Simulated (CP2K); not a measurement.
**Near-edge X-ray absorption of ethylene glycol by TDDFT**

Aim: the absorption lines of gas-phase ethylene glycol (C K edge), atom by atom, and how they depend on functional, basis and the core-level correction.

Calculated with CP2K 2026.2; linear-response TDDFT with core-valence separation, all-electron GAPW.

This is a report of a sequence of runs, with most program output left out.

**1. Set-up**

Bond lengths: O1–C2 1.429 Å, C2–C3 1.524 Å, C3–O4 1.427 Å, O1–H5 0.973 Å, C2–H6 1.094 Å, C2–H7 1.094 Å, C3–H8 1.093 Å, C3–H9 1.094 Å, O4–H10 0.978 Å. Angles: O1–C2–C3 108.6°, O1–C2–H6 107.7°, O1–C2–H7 109.0°, C3–C2–H6 110.6°, C3–C2–H7 111.0°, H6–C2–H7 109.9°, C2–O1–H5 106.7°, C2–C3–O4 109.4°, C2–C3–H8 111.2°, C2–C3–H9 110.9°, O4–C3–H8 108.6°, O4–C3–H9 107.5°, H8–C3–H9 109.2°, C3–O4–H10 104.7°.

**2. Relaxing the start structure**

The start structure is a rough guess, built from the bonding pattern.

File run.inp:

```
&GLOBAL
  PROJECT mol
  RUN_TYPE GEO_OPT
  PRINT_LEVEL LOW
  PREFERRED_DIAG_LIBRARY SCALAPACK
&END GLOBAL
&MOTION
  &GEO_OPT
    OPTIMIZER BFGS
    MAX_ITER 60
    MAX_FORCE 6.0E-4
    MAX_DR 6.0E-3
    RMS_DR 3.0E-3
  &END GEO_OPT
&END MOTION
&FORCE_EVAL
  &DFT
    BASIS_SET_FILE_NAME BASIS_MOLOPT_UZH
    POTENTIAL_FILE_NAME POTENTIAL_UZH
    CHARGE 0
    &MGRID
      CUTOFF 320
      REL_CUTOFF 40
    &END MGRID
    &SCF
      EPS_SCF 1.0E-6
      MAX_SCF 60
    &END SCF
    &XC
      &XC_FUNCTIONAL PBE
      &END XC_FUNCTIONAL
    &END XC
  &END DFT
  &SUBSYS
    &CELL
      ABC 11 11 11
      PERIODIC XYZ
    &END CELL
    &TOPOLOGY
      &CENTER_COORDINATES
      &END CENTER_COORDINATES
    &END TOPOLOGY
    &COORD
      O     1.293900   -0.700900    0.183800
      C     0.532300    0.479500   -0.077400
      C    -0.909400    0.074300   -0.357600
      O    -1.431000   -0.627200    0.769800
      H     2.203500   -0.410800    0.373700
      H     0.588000    1.115100    0.811700
      H     0.965900    1.001400   -0.935000
      H    -1.536100    0.950300   -0.544800
      H    -0.965400   -0.598200   -1.219200
      H    -0.741700   -1.283500    0.995000
    &END COORD
    &KIND O
      BASIS_SET TZV2P-MOLOPT-PBE-GTH-q6
      POTENTIAL GTH-PBE-q6
    &END KIND
    &KIND C
      BASIS_SET TZV2P-MOLOPT-PBE-GTH-q4
      POTENTIAL GTH-PBE-q4
    &END KIND
    &KIND H
      BASIS_SET TZV2P-MOLOPT-PBE-GTH-q1
      POTENTIAL GTH-PBE-q1
    &END KIND
  &END SUBSYS
&END FORCE_EVAL
```

Started as:

```bash
> OMP_NUM_THREADS=2 cp2k.psmp -i run.inp -o run.out
```

It took 2.7 min on 2 threads of Arm Neoverse V2, shared host; peak memory 0.76 GiB; 4.4 min of CPU time.

The optimisation converged. Bond lengths (Å): O1–C2 1.445, C2–C3 1.517, C3–O4 1.434, O–H 0.971 to 0.975, C–H 1.099 to 1.105.

**3. C K edge, PBEh(45%), aug-cc-pVDZ**

One atom of each bonding pattern is excited: C2 (bonded to C, O and 2 H). In this conformer some atoms with the same bonds differ in their surroundings; their lines aren't computed.

File run.inp:

```
&GLOBAL
  PROJECT mol
  RUN_TYPE ENERGY
  PRINT_LEVEL LOW
  PREFERRED_DIAG_LIBRARY SCALAPACK
&END GLOBAL
&FORCE_EVAL
  &DFT
    BASIS_SET_FILE_NAME EMSL_BASIS_SETS
    POTENTIAL_FILE_NAME POTENTIAL
    AUTO_BASIS RI_XAS MEDIUM
    CHARGE 0
    &MGRID
      CUTOFF 300
      REL_CUTOFF 50
      NGRIDS 5
    &END MGRID
    &QS
      METHOD GAPW
    &END QS
    &POISSON
      PERIODIC NONE
      PSOLVER WAVELET
    &END POISSON
    &SCF
      SCF_GUESS ATOMIC
      EPS_SCF 1.0E-07
      MAX_SCF 60
    &END SCF
    &XC
      &XC_FUNCTIONAL
        &HYB_GGA_XC_PBEH
          _BETA 0.45
        &END HYB_GGA_XC_PBEH
      &END XC_FUNCTIONAL
      &HF
        FRACTION 0.45
        &MEMORY
          MAX_MEMORY 3600
        &END MEMORY
      &END HF
    &END XC
    &XAS_TDP
      &DONOR_STATES
        DEFINE_EXCITED BY_INDEX
        ATOM_LIST 2
        STATE_TYPES 1s
        N_SEARCH 4
        LOCALIZE
      &END DONOR_STATES
      TAMM_DANCOFF T
      N_EXCITED 30
      GRID C 150 200
      &KERNEL
        RI_REGION 3
        &XC_FUNCTIONAL
          &HYB_GGA_XC_PBEH
            _BETA 0.45
          &END HYB_GGA_XC_PBEH
        &END XC_FUNCTIONAL
        &EXACT_EXCHANGE
          FRACTION 0.45
        &END EXACT_EXCHANGE
      &END KERNEL
    &END XAS_TDP
    &LOCALIZE
    &END LOCALIZE
  &END DFT
  &SUBSYS
    &CELL
      ABC 12 12 12
      PERIODIC NONE
    &END CELL
    &TOPOLOGY
      &CENTER_COORDINATES
      &END CENTER_COORDINATES
    &END TOPOLOGY
    &COORD
      O     1.310992   -0.704101    0.147517
      C     0.545047    0.493661   -0.111478
      C    -0.883888    0.046916   -0.356226
      O    -1.440029   -0.612509    0.789159
      H     2.168447   -0.445610    0.522327
      H     0.580008    1.170841    0.758038
      H     0.932506    1.026090   -0.998255
      H    -1.517600    0.921451   -0.557977
      H    -0.914150   -0.613610   -1.241615
      H    -0.781334   -1.283129    1.048511
    &END COORD
    &KIND O
      BASIS_SET aug-cc-pVDZ
      POTENTIAL ALL
    &END KIND
    &KIND C
      BASIS_SET aug-cc-pVDZ
      POTENTIAL ALL
    &END KIND
    &KIND H
      BASIS_SET aug-cc-pVDZ
      POTENTIAL ALL
    &END KIND
  &END SUBSYS
&END FORCE_EVAL
```

Wall time 37 s (2 threads); peak memory 1.4 GiB; 62 s of CPU time.

146 basis functions. The leading line of an atom is its first one with 35 % of the strongest within 2.5 eV of its lowest line over the strength cut. The first lines with a strength over 0.0015, states within 0.01 eV together:

| atom | energy (eV) | states | strength, one atom |
| --- | --- | --- | --- |
| C2 (bonded to C, O and 2 H) | 284.72 | 1 | 0.0233 |
|  | 285.49 | 1 | 0.0130 |
|  | 285.82 | 1 | 0.0234 |
|  | 286.85 | 1 | 0.0192 |
|  | 287.09 | 1 | 0.0018 |
|  | 287.18 | 1 | 0.0049 |
|  | 288.05 | 1 | 0.0103 |

On this uncorrected scale the thresholds (GW2X ionisation energy less its shift, from the run below) lie at C2 287.4 eV; lines above them are discretised continuum.

Broadened with Gaussians of full width 0.5 eV, alike atoms added (oscillator strength per eV; rows of zeros left out):

| E (eV) | sum |
| --- | --- |
| 284.25 | 0.004 |
| 284.50 | 0.026 |
| 284.75 | 0.043 |
| 285.00 | 0.020 |
| 285.25 | 0.016 |
| 285.50 | 0.038 |
| 285.75 | 0.053 |
| 286.00 | 0.032 |
| 286.25 | 0.008 |
| 286.50 | 0.012 |
| 286.75 | 0.035 |
| 287.00 | 0.038 |
| 287.25 | 0.019 |
| 287.50 | 0.007 |
| 287.75 | 0.012 |
| 288.00 | 0.040 |
| 288.25 | 0.059 |
| 288.50 | 0.045 |
| 288.75 | 0.031 |
| 289.00 | 0.013 |
| 289.25 | 0.004 |
| 289.50 | 0.007 |
| 289.75 | 0.012 |
| 290.00 | 0.026 |
| 290.25 | 0.031 |
| 290.50 | 0.012 |
| 290.75 | 0.007 |
| 291.00 | 0.012 |
| 291.25 | 0.013 |
| 291.50 | 0.011 |
| 291.75 | 0.004 |
| 292.25 | 0.001 |
| 292.50 | 0.004 |
| 292.75 | 0.009 |
| 293.00 | 0.013 |
| 293.25 | 0.012 |
| 293.50 | 0.018 |
| 293.75 | 0.029 |

**4. GW2X correction, C K edge**

Changed: GW2X switched on. The orbitals of the earlier run with this functional and basis are copied in, so most of the SCF is skipped.

run.inp: that of step 3 with these lines changed.

```diff
@@ -25,3 +25,3 @@
     &SCF
-      SCF_GUESS ATOMIC
+      SCF_GUESS RESTART
       EPS_SCF 1.0E-07
@@ -64,2 +64,4 @@
       &END KERNEL
+      &GW2X
+      &END GW2X
     &END XAS_TDP
```

It took 13 s on 2 threads; peak memory 1.4 GiB.

The closing ENERGY line (-228.963 Ha) differs from the SCF total energy (-230.050 Ha); it is printed after the GW2X step and isn't used here.

Against PBEh(45%) in aug-cc-pVDZ, the leading line moves by +6.47 eV, to 291.19 eV.

| atom | GW2X shift (eV) | core ionisation energy (eV) | leading line (eV) | term value (eV) |
| --- | --- | --- | --- | --- |
| C2 | 6.48 | 293.85 | 291.19 | 2.66 |

**5. Another functional, C K edge**

Changed: functional from PBEh(45%) to PBE0.

run.inp: that of step 3 with these lines changed.

```diff
@@ -32,3 +32,2 @@
         &HYB_GGA_XC_PBEH
-          _BETA 0.45
         &END HYB_GGA_XC_PBEH
@@ -36,3 +35,3 @@
       &HF
-        FRACTION 0.45
+        FRACTION 0.25
         &MEMORY
@@ -57,3 +56,2 @@
           &HYB_GGA_XC_PBEH
-            _BETA 0.45
           &END HYB_GGA_XC_PBEH
@@ -61,3 +59,3 @@
         &EXACT_EXCHANGE
-          FRACTION 0.45
+          FRACTION 0.25
         &END EXACT_EXCHANGE
```

Wall time 37 s (2 threads); peak memory 1.4 GiB.

Against PBEh(45%) in aug-cc-pVDZ, the leading line moves by -6.43 eV, to 278.29 eV; the strength of C2's goes from 0.0233 to 0.0089, so the two may not be the same state.

**6. GW2X on another functional, C K edge**

Changed: functional from PBEh(45%) to PBE0 and GW2X switched on. The orbitals of the earlier run with this functional and basis are copied in, so most of the SCF is skipped.

run.inp: that of step 3 with these lines changed.

```diff
@@ -25,3 +25,3 @@
     &SCF
-      SCF_GUESS ATOMIC
+      SCF_GUESS RESTART
       EPS_SCF 1.0E-07
@@ -32,3 +32,2 @@
         &HYB_GGA_XC_PBEH
-          _BETA 0.45
         &END HYB_GGA_XC_PBEH
@@ -36,3 +35,3 @@
       &HF
-        FRACTION 0.45
+        FRACTION 0.25
         &MEMORY
@@ -57,3 +56,2 @@
           &HYB_GGA_XC_PBEH
-            _BETA 0.45
           &END HYB_GGA_XC_PBEH
@@ -61,5 +59,7 @@
         &EXACT_EXCHANGE
-          FRACTION 0.45
+          FRACTION 0.25
         &END EXACT_EXCHANGE
       &END KERNEL
+      &GW2X
+      &END GW2X
     &END XAS_TDP
```

Run time: 12 s. Hardware: 2 threads; peak memory 1.4 GiB.

The closing ENERGY line (-228.954 Ha) differs from the SCF total energy (-230.036 Ha); it is printed after the GW2X step and isn't used here.

Against PBEh(45%) in aug-cc-pVDZ, the leading line moves by +7.22 eV, to 291.94 eV.

| atom | GW2X shift (eV) | core ionisation energy (eV) | leading line (eV) | term value (eV) |
| --- | --- | --- | --- | --- |
| C2 | 13.65 | 293.63 | 291.94 | 1.69 |

**7. Another basis, C K edge**

Changed: basis from aug-cc-pVDZ to pc-1.

run.inp: that of step 3 with these lines changed.

```diff
@@ -90,3 +90,3 @@
     &KIND O
-      BASIS_SET aug-cc-pVDZ
+      BASIS_SET pc-1
       POTENTIAL ALL
@@ -94,3 +94,3 @@
     &KIND C
-      BASIS_SET aug-cc-pVDZ
+      BASIS_SET pc-1
       POTENTIAL ALL
@@ -98,3 +98,3 @@
     &KIND H
-      BASIS_SET aug-cc-pVDZ
+      BASIS_SET pc-1
       POTENTIAL ALL
```

Run time: 23 s. Hardware: 2 threads; peak memory 1.1 GiB.

Against PBEh(45%) in aug-cc-pVDZ, the leading line moves by +0.21 eV, to 284.93 eV; the strength of C2's goes from 0.0233 to 0.0384. The next line of C2 over the strength cut lies 0.89 eV higher, against 0.77.

| atom | energy (eV) | states | strength, one atom |
| --- | --- | --- | --- |
| C2 (bonded to C, O and 2 H) | 284.93 | 1 | 0.0384 |
|  | 285.82 | 1 | 0.0238 |
|  | 286.08 | 1 | 0.0408 |
|  | 287.69 | 1 | 0.0100 |

**8. Another input, C K edge**

In this try the input is made faulty on purpose, to show what that does.

run.inp: that of step 3 with these lines changed.

```diff
@@ -90,3 +90,3 @@
     &KIND O
-      BASIS_SET aug-cc-pVDZ
+      BASIS_SET 3-21G*
       POTENTIAL ALL
@@ -94,3 +94,3 @@
     &KIND C
-      BASIS_SET aug-cc-pVDZ
+      BASIS_SET 3-21G*
       POTENTIAL ALL
@@ -98,3 +98,3 @@
     &KIND H
-      BASIS_SET aug-cc-pVDZ
+      BASIS_SET 3-21G*
       POTENTIAL ALL
```

The job ended after 18 s (2 threads; peak memory 1 GiB).

The input has a fault: the basis is far too small. Against PBEh(45%) in aug-cc-pVDZ, the leading line moves by -0.49 eV, to 284.23 eV; the strength of C2's goes from 0.0233 to 0.0450. The next line of C2 over the strength cut lies 1.48 eV higher, against 0.77.

| atom | energy (eV) | states | strength, one atom |
| --- | --- | --- | --- |
| C2 (bonded to C, O and 2 H) | 284.23 | 1 | 0.0450 |
|  | 285.71 | 1 | 0.0466 |
|  | 285.85 | 1 | 0.0321 |
|  | 287.68 | 1 | 0.0110 |

**9. The C K edge level by level**

| level | exact exchange (%) | C2 (eV) |
| --- | --- | --- |
| PBE0 | 25 | 278.29 |
| PBEh(45%) | 45 | 284.72 |
| PBE0 + GW2X | 25 | 291.94 |
| PBEh(45%) + GW2X | 45 | 291.19 |

Leading lines.

**10. Outcome**

```
C 1s ionisation energy, PBEh(45%) + GW2X  : C2 293.85 eV
C K edge, leading lines, PBEh(45%) + GW2X : C2 291.19 eV
```

What this shows: At the C K edge the leading line of C2 moves from 278.3 eV (PBE0) to 284.7 eV (PBEh(45%)); with GW2X it lies at 291.9 eV (PBE0) and 291.2 eV (PBEh(45%)). Lines are vertical, at one geometry, with no vibrational structure. GW2X ionisation energies and lines can be off by 1 to 2 eV either way, and a good line position may hide errors that cancel. Atoms with the same bonds but other surroundings in this conformer are left out. These values hold no scalar relativity, about 0.1 eV for C 1s. Rydberg lines, and the discretised continuum above threshold, depend on the basis and the box.

[Logs are printed without paths, hosts, clocks, repeated set-up lines and the standing remarks that a program may print on its own settings, such as how far it seeks lower states.]

[Hosts, paths, dates, database ids (printed as entryN), source tags and the programs' standing remarks are cut or masked in the printed files.]
